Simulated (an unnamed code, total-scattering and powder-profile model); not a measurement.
# One structure, several PDFs: CaCr2

Space group P6_3/mmc (no. 194), a = 4.3486 Å, c = 5.9953 Å.

```
site  atom    x    y       z
  4f    Cr  2/3  1/3  0.0419
  2b    Ca    0    0     1/4
```

A made-up structure: cell and coordinates come from a PBEsol relaxation of a made-up starting structure.

Simulated PDF in the usual small-box form: Gaussian pair peaks weighted by bi bj/⟨b⟩² (atomic numbers for X-rays), the baseline −4πρ₀r, resolution damping and a Fourier cut at Qmax. Base settings: X-ray weights (bi = Z), Uiso Cr 0.0047, Ca 0.0051 Å², Qmax 22 Å⁻¹, Qdamp 0.06 Å⁻¹, Qbroad 0.02 Å⁻¹, δ₂ 2.5 Å², r up to 10.0 Å.

Maxima of clear prominence from the shortest distance on (24 at most), r in Å (G in Å⁻²): 2.54 (3.0), 2.83 (3.5), 3.47 (-1.4), 3.92 (1.7), 4.34 (2.6), 5.01 (4.4), 5.29 (4.3), 5.93 (-0.2), 6.82 (4.7), 7.39 (5.4), 8.17 (2.0), 8.69 (-1.3), 9.20 (4.8), 9.57 (2.5).

Change: the Cr site 1 moved by 0.1934 Å.

Maxima: 2.09 (0.3), 2.70 (7.6), 3.16 (2.6), 3.91 (2.7), 4.35 (2.4), 4.80 (2.9), 5.18 (1.8), 5.83 (2.5), 6.75 (2.3), 7.39 (6.9), 7.79 (0.0), 8.34 (1.3), 9.19 (3.0), 9.59 (5.4). Against the base, the maximum nearest 2.54 Å goes from 3.0 to 7.6 Å⁻² (shells may merge or split there), the r.m.s. of G beyond 7.0 Å goes from 2.54 to 2.67, the largest change of G is +5.4 Å⁻², at 4.8 Å and the ripple well below the shortest distance goes from 0.04 to 0.10. Distances to the moved atoms change, so their peaks shift or split.

Measured cost: 38 s on 4 threads of Arm Neoverse V2, shared host (unnamed code, cell relaxation, PBEsol, spin-polarised, CaCr2, 6 atoms, k-mesh 7×7×4, cutoff 420 eV).

[Logs are printed without paths, hosts, clocks, repeated set-up lines and the standing remarks that a program may print on its own settings, such as how far it seeks lower states.]

[A formula made up here can match a known compound.]
